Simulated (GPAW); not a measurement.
```xyz
14
Lattice="-8.025 2.780 0.000 1.605 -8.340 0.000 0.000 0.000 10.400" Properties=species:S:1:pos:R:3 subject="B K ELNES/XANES of B on a P site (antisite) in BP monolayer from DFT" method="X-ray absorption from dipole matrix elements to empty bands, plane-wave PAW PBE (and 2 further levels or steps)" program="GPAW 26.7.0" settings_of_one_run="absorber element B, edge K, core hole XCH, cutoff 400 eV, 2×2×1 k-mesh, smearing width 0.1 eV, charge keyword -1 e, hole distance 8.493 Å, k mesh spectrum 3×3×1, empty bands 182, core width tabulated 0.0647 eV" cost="5 runs, 6.9 min in all on 4 MPI ranks of Arm Neoverse V1, shared host (the runs of this entry)" notes="The mesh is coarse (0.28 Å⁻¹ between points), so small maxima may be mesh ripples." absorber_and_edge="B K, atom 5 of the ground-state input (counted from 1)" surroundings="1 B at 1.73 Å and 2 P at 1.88 Å (distorted trigonal planar; 1.7 Å from the defect atom)" highest_intensity_below_16_ev="4.0 eV above the zero, height 1.89" photon_energy_of_the_zero_with_the_added_terms="186.7 eV (raw 192.3 eV; uncertain by a few eV)"
B    -6.309   -5.498    5.200
B    -3.210    0.000    5.200
B    -6.411   -0.015    5.200
B    -1.597   -2.764    5.200
B    -4.816   -2.907    5.200
B    -0.018   -5.561    5.200
B    -3.319   -5.495    5.200
B    -4.815   -4.633    5.200
P     0.038   -7.435    5.200
P    -4.816    0.970    5.200
P     0.008   -1.815    5.200
P    -3.248   -1.876    5.200
P    -6.391   -1.880    5.200
P    -1.643   -4.646    5.200
```

[Logs are printed without paths, hosts, clocks, repeated set-up lines and the standing remarks that a program may print on its own settings, such as how far it seeks lower states.]

[Hosts, paths, dates, database ids (printed as entryN), source tags and the programs' standing remarks are cut or masked in the printed files.]

[Lists of maxima count a maximum above −3 eV only where it reaches 4 % of the highest in the window and stands out from its surroundings by 2 % of it (1.5 % where it reaches 55 %); shoulders and weaker maxima are passed over, and of the rest the first, up to two pre-edge ones and the few strongest are named.]
